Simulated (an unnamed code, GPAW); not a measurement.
# Ag chain with two Mg atoms in line: current against bias, fitted and tested on a withheld row

System: Ag chain with two Mg atoms in line, 14 Ag and 2 Mg in the cell. Cell as run: a = 9.000, b = 9.000, c = 43.128 Å, angles 90.0, 90.0, 90.0°, 16 atoms.

Method: unnamed-code plane waves; relaxation of the junction with the lead ends held; PAW set soft_1; GPAW LCAO, PAW setups; Landauer transmission from Green's functions with principal layers (ASE), zero bias (GPAW 26.7.0). Settings shared by all rows: DZP basis, PBE, grid spacing 0.2 Å, smearing width 0.1 eV, energies (-2, 2, 0.025) eV, broadening 0.0001 eV, 1×1×2 SCF mesh, 11 k-points along the leads, period 10.64 Å, temperature 300 K. The currents use the zero-bias T(E) throughout, which holds only while the bias is small against the distance to the nearest feature.

Current through one cell, from the zero-bias transmission. not self-consistent under bias; the bias window is split evenly.

Computed values, one withheld:

| bias (V) | current (μA) |
| --- | --- |
| 0.1 | 7.4 |
| 0.2 | 14.8 |
| 0.5 | ? |
| 1 | 73.0 |
| 1.5 | 108.3 |
| 2 | 142.5 |

**Question.** What current should the row at bias = 0.5 V hold? Fit a suitable law to the other rows.

**Law.** With a transmission fixed at zero bias and a window split evenly, the current is odd in the bias: the first term is the conductance and the next ones follow the change of the transmission across the window. In symbols, I = c1 V + c3 V³ + c5 V⁵, with current in μA.

**Fit.** Least squares on 5 rows gives c1 = 73.795, c3 = -0.81199 and c5 = 0.043995.

| bias (V) | computed | fit | computed − fit |
| --- | --- | --- | --- |
| 0.1 | 7.4 | 7.38 | 0.02 |
| 0.2 | 14.8 | 14.75 | 0.05 |
| 1 | 73.0 | 73.03 | -0.03 |
| 1.5 | 108.3 | 108.29 | 0.01 |
| 2 | 142.5 | 142.50 | 0.00 |

In this fit the linear term is a conductance of 0.952 G₀ (G₀ = 77.48 μS).

**Prediction.** At bias = 0.5 V the law predicts 36.80 μA. The computed value is 36.9 μA, 0.10 above the prediction (0.3 % of it). The row lies between fitted rows, so this is an interpolation. The miss is 3.8 times the rms residual of the fit, 0.03.

Measured cost: 100 s on 1 thread of Arm Neoverse V2, shared host (GPAW, transmission, PBE, LCAO, MgAg7, 16 atoms, k-mesh 1×1×2, basis dzp, transverse mesh 1×1).

[Hosts, paths, dates, database ids (printed as entryN), source tags and the programs' standing remarks are cut or masked in the printed files.]
